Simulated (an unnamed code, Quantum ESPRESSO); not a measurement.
# Nb(110), 5 layers against a metal electrode, part 3 of 7

Aim: potential against charge for Nb(110), 5 layers facing a metal electrode, and the capacitance that follows.

Quantum ESPRESSO 7.5; plane-wave DFT, PBE, GBRV ultrasoft pseudopotentials; geometry by the unnamed code with PAW datasets.

So far. Step 3 (SCF with pw.x: charge -0.0231 e): Inside the slab this potential holds the local part of the pseudopotentials, which can be repulsive at the nuclei; only its value in the vacuum has a meaning of its own. Step 3 (SCF with pw.x: charge -0.0231 e): Gauss's law asks for a slope of 180.95 q/A = -0.543 eV/Å in the gap; the run gives -0.531.

## 4. SCF with pw.x: charge -0.0116 e

The charge is stepped; where the run before has converged, its density is the start.

The input, q1.in:

```
&control
  prefix = 'q1'
  outdir = './out'
  pseudo_dir = './pseudo'
  calculation = 'scf'
  tprnfor = .true.
/
&system
  ibrav = 0
  nat = 5
  ntyp = 1
  ecutwfc = 40
  ecutrho = 200
  occupations = 'smearing'
  smearing = 'mv'
  degauss = 0.02
  assume_isolated = 'esm'
  esm_bc = 'bc3'
  tot_charge = -0.0116
/
&electrons
  conv_thr = 1e-08
  mixing_beta = 0.4
  electron_maxstep = 120
  mixing_mode = 'local-TF'
  startingpot = 'file'
/
ATOMIC_SPECIES
  Nb  92.9064  nb_pbe_v1.uspp.F.UPF
CELL_PARAMETERS angstrom
  2.33345237790000 -1.65000000000000 0.00000000000000
  2.33345237790000 1.65000000000000 0.00000000000000
  0.00000000000000 0.00000000000000 24.33380951170000
ATOMIC_POSITIONS crystal
  Nb  0.000000000000 0.000000000000 -0.087851116028
  Nb  0.500000000000 0.500000000000 0.008042310572
  Nb  0.000000000000 0.000000000000 0.103935737272
  Nb  0.500000000000 0.500000000000 0.201239512741
  Nb  -0.000000000000 0.000000000000 0.293326547139
K_POINTS automatic
  10 10 1 0 0 0
```

Launch:

```
$ cp -r out/q0.save out/q1.save
$ OMP_NUM_THREADS=1 mpirun -n 4 pw.x -nk 4 -in q1.in > q1.out
```

The log of the run:

```text
[banner, memory and clock lines left out]
Program PWSCF v.7.5 starts
[...]
Message from routine setup:
[...]
number of electrons       =        65.01
     number of Kohn-Sham states=           39
     kinetic-energy cutoff     =      40.0000  Ry
     charge density cutoff     =     200.0000  Ry
[...]
number of k points=    31  Marzari-Vanderbilt smearing, width (Ry)=  0.0200
[...]
Dense  grid:    60259 G-vectors     FFT dimensions: (  25,  25, 216)
[...]
The initial density is read from file :
[...]
negative rho (up, down):  2.594E-03 0.000E+00
     Starting wfcs are   65 randomized atomic wfcs
[...]
negative rho (up, down):  2.638E-03 0.000E+00
[...]
estimated scf accuracy    <       7.40858674 Ry
[...]
negative rho (up, down):  2.256E-03 0.000E+00
[...]
estimated scf accuracy    <       0.32425801 Ry
[...]
negative rho (up, down):  1.903E-03 0.000E+00
[...]
estimated scf accuracy    <       0.10329573 Ry
[...]
negative rho (up, down):  1.430E-03 0.000E+00
[...]
estimated scf accuracy    <       0.05126169 Ry
[...]
negative rho (up, down):  1.107E-03 0.000E+00
[...]
estimated scf accuracy    <       0.01311914 Ry
[...]
negative rho (up, down):  1.175E-03 0.000E+00
[...]
estimated scf accuracy    <       0.00619171 Ry
[...]
negative rho (up, down):  1.159E-03 0.000E+00
[...]
estimated scf accuracy    <       0.01619892 Ry
[...]
negative rho (up, down):  1.174E-03 0.000E+00
[...]
estimated scf accuracy    <       0.01446407 Ry
[...]
negative rho (up, down):  1.186E-03 0.000E+00
[...]
estimated scf accuracy    <       0.01270084 Ry
[...]
negative rho (up, down):  1.256E-03 0.000E+00
[...]
estimated scf accuracy    <       0.01484396 Ry
[...]
negative rho (up, down):  1.294E-03 0.000E+00
[...]
estimated scf accuracy    <       0.01029740 Ry
[...]
negative rho (up, down):  1.440E-03 0.000E+00
[...]
estimated scf accuracy    <       0.01092356 Ry
[...]
negative rho (up, down):  1.808E-03 0.000E+00
[...]
estimated scf accuracy    <       0.00696211 Ry
[...]
negative rho (up, down):  2.062E-03 0.000E+00
[...]
estimated scf accuracy    <       0.00464085 Ry
[...]
negative rho (up, down):  2.407E-03 0.000E+00
[...]
estimated scf accuracy    <       0.00073983 Ry
[...]
negative rho (up, down):  2.515E-03 0.000E+00
[...]
estimated scf accuracy    <       0.00004199 Ry
[...]
negative rho (up, down):  2.529E-03 0.000E+00
[...]
estimated scf accuracy    <       0.00004754 Ry
[...]
negative rho (up, down):  2.699E-03 0.000E+00
[...]
estimated scf accuracy    <       0.00008686 Ry
[...]
negative rho (up, down):  2.663E-03 0.000E+00
[...]
estimated scf accuracy    <       0.00001500 Ry
[...]
negative rho (up, down):  2.688E-03 0.000E+00
[...]
estimated scf accuracy    <       0.00000926 Ry
[...]
negative rho (up, down):  2.677E-03 0.000E+00
[...]
estimated scf accuracy    <       0.00000340 Ry
[...]
negative rho (up, down):  2.676E-03 0.000E+00
[...]
estimated scf accuracy    <       0.00000129 Ry
[...]
negative rho (up, down):  2.691E-03 0.000E+00
[...]
estimated scf accuracy    <       0.00000274 Ry
[...]
negative rho (up, down):  2.703E-03 0.000E+00
[...]
estimated scf accuracy    <       0.00000149 Ry
[...]
negative rho (up, down):  2.686E-03 0.000E+00
[...]
estimated scf accuracy    <       0.00000298 Ry
[...]
negative rho (up, down):  2.680E-03 0.000E+00
[...]
estimated scf accuracy    <       0.00000018 Ry
[...]
negative rho (up, down):  2.682E-03 0.000E+00
[...]
estimated scf accuracy    <       0.00000009 Ry
[...]
negative rho (up, down):  2.681E-03 0.000E+00
[...]
estimated scf accuracy    <       0.00000008 Ry
[...]
negative rho (up, down):  2.683E-03 0.000E+00
[...]
estimated scf accuracy    <       0.00000014 Ry
[...]
negative rho (up, down):  2.682E-03 0.000E+00
[...]
estimated scf accuracy    <       0.00000007 Ry
[...]
negative rho (up, down):  2.682E-03 0.000E+00
[...]
estimated scf accuracy    <       0.00000006 Ry
[...]
negative rho (up, down):  2.682E-03 0.000E+00
[...]
estimated scf accuracy    <       0.00000007 Ry
[...]
negative rho (up, down):  2.682E-03 0.000E+00
[...]
estimated scf accuracy    <       0.00000006 Ry
[...]
negative rho (up, down):  2.683E-03 0.000E+00
[...]
estimated scf accuracy    <       0.00000005 Ry
[...]
negative rho (up, down):  2.683E-03 0.000E+00
[...]
estimated scf accuracy    <       0.00000004 Ry
[...]
negative rho (up, down):  2.678E-03 0.000E+00
[...]
the Fermi energy is    -3.7669 ev
!    total energy              =    -589.52087238 Ry
     estimated scf accuracy    <          7.7E-09 Ry
     smearing contrib. (-TS)   =       0.00089025 Ry
     internal energy E=F+TS    =    -589.52176263 Ry
[...]
one-electron contribution =  -56481.15608968 Ry
     hartree contribution      =   28223.26205311 Ry
     xc contribution           =     -92.00210139 Ry
     ewald contribution        =   27760.37437533 Ry
     convergence has been achieved in  36 iterations
     negative rho (up, down):  2.678E-03 0.000E+00
[...]
Total force =     0.019966     Total SCF correction =     0.000497
[...]
```

Numbers from this step:

| Property | Result |
| --- | --- |
| Fermi energy | -3.767 eV |
| slope of the potential below | -0.003057 eV/Å |
| vacuum line at the lower end of the cell, over the Fermi level | 4.633 eV |
| slope of the potential above | -0.2637 eV/Å |
| vacuum line at the upper end of the cell, over the Fermi level | 3.769 eV |

The electrode's potential over the Fermi level goes from 3.023 to 3.769 eV, the far face's from 4.640 to 4.633 eV.

## 5. Ground state

q2.in, as its differences from the input of step 4:

```diff
@@ -1,3 +1,3 @@
 &control
-  prefix = 'q1'
+  prefix = 'q2'
   outdir = './out'
@@ -18,3 +18,3 @@
   esm_bc = 'bc3'
-  tot_charge = -0.0116
+  tot_charge = 0.0
 /
```

Launch:

```
$ cp -r out/q1.save out/q2.save
$ OMP_NUM_THREADS=1 mpirun -n 4 pw.x -nk 4 -in q2.in > q2.out
```

The log of the run:

```text
[banner, memory and clock lines left out]
Program PWSCF v.7.5 starts
[...]
Message from routine setup:
[...]
number of electrons       =        65.00
     number of Kohn-Sham states=           40
     kinetic-energy cutoff     =      40.0000  Ry
     charge density cutoff     =     200.0000  Ry
[...]
number of k points=    31  Marzari-Vanderbilt smearing, width (Ry)=  0.0200
[...]
Dense  grid:    60259 G-vectors     FFT dimensions: (  25,  25, 216)
[...]
The initial density is read from file :
[...]
negative rho (up, down):  2.677E-03 0.000E+00
     Starting wfcs are   65 randomized atomic wfcs
[...]
negative rho (up, down):  2.672E-03 0.000E+00
[...]
estimated scf accuracy    <       7.49811795 Ry
[...]
negative rho (up, down):  2.299E-03 0.000E+00
[...]
estimated scf accuracy    <       0.33340729 Ry
[...]
negative rho (up, down):  1.955E-03 0.000E+00
[...]
estimated scf accuracy    <       0.09751396 Ry
[...]
negative rho (up, down):  1.539E-03 0.000E+00
[...]
estimated scf accuracy    <       0.04909231 Ry
[...]
negative rho (up, down):  1.186E-03 0.000E+00
[...]
estimated scf accuracy    <       0.01615703 Ry
[...]
negative rho (up, down):  1.252E-03 0.000E+00
[...]
estimated scf accuracy    <       0.00482226 Ry
[...]
negative rho (up, down):  1.205E-03 0.000E+00
[...]
estimated scf accuracy    <       0.01198889 Ry
[...]
negative rho (up, down):  1.108E-03 0.000E+00
[...]
estimated scf accuracy    <       0.01052098 Ry
[...]
negative rho (up, down):  1.162E-03 0.000E+00
[...]
estimated scf accuracy    <       0.02554929 Ry
[...]
negative rho (up, down):  1.265E-03 0.000E+00
[...]
estimated scf accuracy    <       0.00348940 Ry
[...]
negative rho (up, down):  1.300E-03 0.000E+00
[...]
estimated scf accuracy    <       0.00546034 Ry
[...]
negative rho (up, down):  1.558E-03 0.000E+00
[...]
estimated scf accuracy    <       0.00620218 Ry
[...]
negative rho (up, down):  1.967E-03 0.000E+00
[...]
estimated scf accuracy    <       0.00379035 Ry
[...]
negative rho (up, down):  2.474E-03 0.000E+00
[...]
estimated scf accuracy    <       0.00146836 Ry
[...]
negative rho (up, down):  2.601E-03 0.000E+00
[...]
estimated scf accuracy    <       0.00011054 Ry
[...]
negative rho (up, down):  2.637E-03 0.000E+00
[...]
estimated scf accuracy    <       0.00003783 Ry
[...]
negative rho (up, down):  2.660E-03 0.000E+00
[...]
estimated scf accuracy    <       0.00006847 Ry
[...]
negative rho (up, down):  2.794E-03 0.000E+00
[...]
estimated scf accuracy    <       0.00002432 Ry
[...]
negative rho (up, down):  2.770E-03 0.000E+00
[...]
estimated scf accuracy    <       0.00000926 Ry
[...]
negative rho (up, down):  2.767E-03 0.000E+00
[...]
estimated scf accuracy    <       0.00000394 Ry
[...]
negative rho (up, down):  2.773E-03 0.000E+00
[...]
estimated scf accuracy    <       0.00000253 Ry
[...]
negative rho (up, down):  2.781E-03 0.000E+00
[...]
estimated scf accuracy    <       0.00000444 Ry
[...]
negative rho (up, down):  2.782E-03 0.000E+00
[...]
estimated scf accuracy    <       0.00000452 Ry
[...]
negative rho (up, down):  2.772E-03 0.000E+00
[...]
estimated scf accuracy    <       0.00000427 Ry
[...]
negative rho (up, down):  2.769E-03 0.000E+00
[...]
estimated scf accuracy    <       0.00000278 Ry
[...]
negative rho (up, down):  2.765E-03 0.000E+00
[...]
estimated scf accuracy    <       0.00000610 Ry
[...]
negative rho (up, down):  2.738E-03 0.000E+00
[...]
estimated scf accuracy    <       0.00000389 Ry
[...]
negative rho (up, down):  2.765E-03 0.000E+00
[...]
estimated scf accuracy    <       0.00000065 Ry
[...]
negative rho (up, down):  2.761E-03 0.000E+00
[...]
estimated scf accuracy    <       0.00000007 Ry
[...]
negative rho (up, down):  2.755E-03 0.000E+00
[...]
estimated scf accuracy    <       0.00000001 Ry
[...]
negative rho (up, down):  2.750E-03 0.000E+00
[...]
estimated scf accuracy    <       0.00000003 Ry
[...]
negative rho (up, down):  2.752E-03 0.000E+00
[...]
the Fermi energy is    -4.5428 ev
!    total energy              =    -589.51532149 Ry
     estimated scf accuracy    <          4.5E-09 Ry
     smearing contrib. (-TS)   =       0.00092335 Ry
     internal energy E=F+TS    =    -589.51624484 Ry
[...]
one-electron contribution =  -56477.46120763 Ry
     hartree contribution      =   28219.56922532 Ry
     xc contribution           =     -91.99863785 Ry
     ewald contribution        =   27760.37437533 Ry
     convergence has been achieved in  32 iterations
     negative rho (up, down):  2.752E-03 0.000E+00
[...]
Total force =     0.020028     Total SCF correction =     0.000270
[...]
```

This step gave:

| Item | Value |
| --- | --- |
| Fermi energy | -4.543 eV |
| vacuum line at the lower end of the cell, over the Fermi level | 4.634 eV |
| slope of the potential above | 0.006838 eV/Å |
| vacuum line at the upper end of the cell, over the Fermi level | 4.545 eV |

The run needed 32 iterations to bring the estimated error under 1e-08 Ry.

The electrode's potential over the Fermi level goes from 3.769 to 4.545 eV, the far face's from 4.633 to 4.634 eV.

## 6. Self-consistent run: charge 0.0116 e

q3.in, as its differences from the input of step 5:

```diff
@@ -1,3 +1,3 @@
 &control
-  prefix = 'q2'
+  prefix = 'q3'
   outdir = './out'
@@ -18,3 +18,3 @@
   esm_bc = 'bc3'
-  tot_charge = 0.0
+  tot_charge = 0.0116
 /
```

Launch:

```
$ cp -r out/q2.save out/q3.save
$ OMP_NUM_THREADS=1 mpirun -n 4 pw.x -nk 4 -in q3.in > q3.out
```

The log of the run:

```text
[banner, memory and clock lines left out]
Program PWSCF v.7.5 starts
[...]
Message from routine setup:
[...]
number of electrons       =        64.99
     number of Kohn-Sham states=           39
     kinetic-energy cutoff     =      40.0000  Ry
     charge density cutoff     =     200.0000  Ry
[...]
number of k points=    31  Marzari-Vanderbilt smearing, width (Ry)=  0.0200
[...]
Dense  grid:    60259 G-vectors     FFT dimensions: (  25,  25, 216)
[...]
The initial density is read from file :
[...]
negative rho (up, down):  2.751E-03 0.000E+00
     Starting wfcs are   65 randomized atomic wfcs
[...]
negative rho (up, down):  2.702E-03 0.000E+00
[...]
estimated scf accuracy    <       7.41537783 Ry
[...]
negative rho (up, down):  2.345E-03 0.000E+00
[...]
estimated scf accuracy    <       0.26919588 Ry
[...]
negative rho (up, down):  1.980E-03 0.000E+00
[...]
estimated scf accuracy    <       0.09265375 Ry
[...]
negative rho (up, down):  1.527E-03 0.000E+00
[...]
estimated scf accuracy    <       0.04875558 Ry
[...]
negative rho (up, down):  1.183E-03 0.000E+00
[...]
estimated scf accuracy    <       0.01436125 Ry
[...]
negative rho (up, down):  1.279E-03 0.000E+00
[...]
estimated scf accuracy    <       0.00774524 Ry
[...]
negative rho (up, down):  1.259E-03 0.000E+00
[...]
estimated scf accuracy    <       0.01635203 Ry
[...]
negative rho (up, down):  1.320E-03 0.000E+00
[...]
estimated scf accuracy    <       0.01447983 Ry
[...]
negative rho (up, down):  1.313E-03 0.000E+00
[...]
estimated scf accuracy    <       0.00899402 Ry
[...]
negative rho (up, down):  1.272E-03 0.000E+00
[...]
estimated scf accuracy    <       0.00807865 Ry
[...]
negative rho (up, down):  1.382E-03 0.000E+00
[...]
estimated scf accuracy    <       0.00203526 Ry
[...]
negative rho (up, down):  1.491E-03 0.000E+00
[...]
estimated scf accuracy    <       0.00964860 Ry
[...]
negative rho (up, down):  1.789E-03 0.000E+00
[...]
estimated scf accuracy    <       0.01362092 Ry
[...]
negative rho (up, down):  2.089E-03 0.000E+00
[...]
estimated scf accuracy    <       0.00614789 Ry
[...]
negative rho (up, down):  2.215E-03 0.000E+00
[...]
estimated scf accuracy    <       0.00029814 Ry
[...]
negative rho (up, down):  2.291E-03 0.000E+00
[...]
estimated scf accuracy    <       0.00003603 Ry
[...]
negative rho (up, down):  2.329E-03 0.000E+00
[...]
estimated scf accuracy    <       0.00002779 Ry
[...]
negative rho (up, down):  2.397E-03 0.000E+00
[...]
estimated scf accuracy    <       0.00007726 Ry
[...]
negative rho (up, down):  2.733E-03 0.000E+00
[...]
estimated scf accuracy    <       0.00001206 Ry
[...]
negative rho (up, down):  2.737E-03 0.000E+00
[...]
estimated scf accuracy    <       0.00005438 Ry
[...]
negative rho (up, down):  2.825E-03 0.000E+00
[...]
estimated scf accuracy    <       0.00003576 Ry
[...]
negative rho (up, down):  2.853E-03 0.000E+00
[...]
estimated scf accuracy    <       0.00000726 Ry
[...]
negative rho (up, down):  2.837E-03 0.000E+00
[...]
estimated scf accuracy    <       0.00000821 Ry
[...]
negative rho (up, down):  2.856E-03 0.000E+00
[...]
estimated scf accuracy    <       0.00000150 Ry
[...]
negative rho (up, down):  2.831E-03 0.000E+00
[...]
estimated scf accuracy    <       0.00000117 Ry
[...]
negative rho (up, down):  2.839E-03 0.000E+00
[...]
estimated scf accuracy    <       0.00000005 Ry
[...]
negative rho (up, down):  2.833E-03 0.000E+00
[...]
estimated scf accuracy    <       0.00000028 Ry
[...]
negative rho (up, down):  2.822E-03 0.000E+00
[...]
estimated scf accuracy    <       0.00000005 Ry
[...]
negative rho (up, down):  2.825E-03 0.000E+00
[...]
estimated scf accuracy    <       0.00000005 Ry
[...]
negative rho (up, down):  2.820E-03 0.000E+00
[...]
the Fermi energy is    -5.3372 ev
!    total energy              =    -589.50970962 Ry
     estimated scf accuracy    <          1.9E-09 Ry
     smearing contrib. (-TS)   =       0.00094003 Ry
     internal energy E=F+TS    =    -589.51064965 Ry
[...]
one-electron contribution =  -56473.65776546 Ry
     hartree contribution      =   28215.76785844 Ry
     xc contribution           =     -91.99511795 Ry
     ewald contribution        =   27760.37437533 Ry
     convergence has been achieved in  30 iterations
     negative rho (up, down):  2.820E-03 0.000E+00
[...]
Total force =     0.020077     Total SCF correction =     0.000291
[...]
```

Numbers from this step:

| Item | Value |
| --- | --- |
| Fermi energy | -5.337 eV |
| vacuum line at the lower end of the cell, over the Fermi level | 4.630 eV |
| slope of the potential above | 0.2781 eV/Å |
| vacuum line at the upper end of the cell, over the Fermi level | 5.339 eV |

The electrode's potential over the Fermi level goes from 4.545 to 5.339 eV, the far face's from 4.634 to 4.630 eV.

(Part 3 of 7 ends here.)

[Logs are printed without paths, hosts, clocks, repeated set-up lines and the standing remarks that a program may print on its own settings, such as how far it seeks lower states.]

[Hosts, paths, dates, database ids (printed as entryN), source tags and the programs' standing remarks are cut or masked in the printed files.]

[Maps of the electrostatic potential energy from the unnamed code leave out the sawtooth potential of an applied field or a dipole correction, so their vacuum need not be flat; planar profiles and work functions include it.]
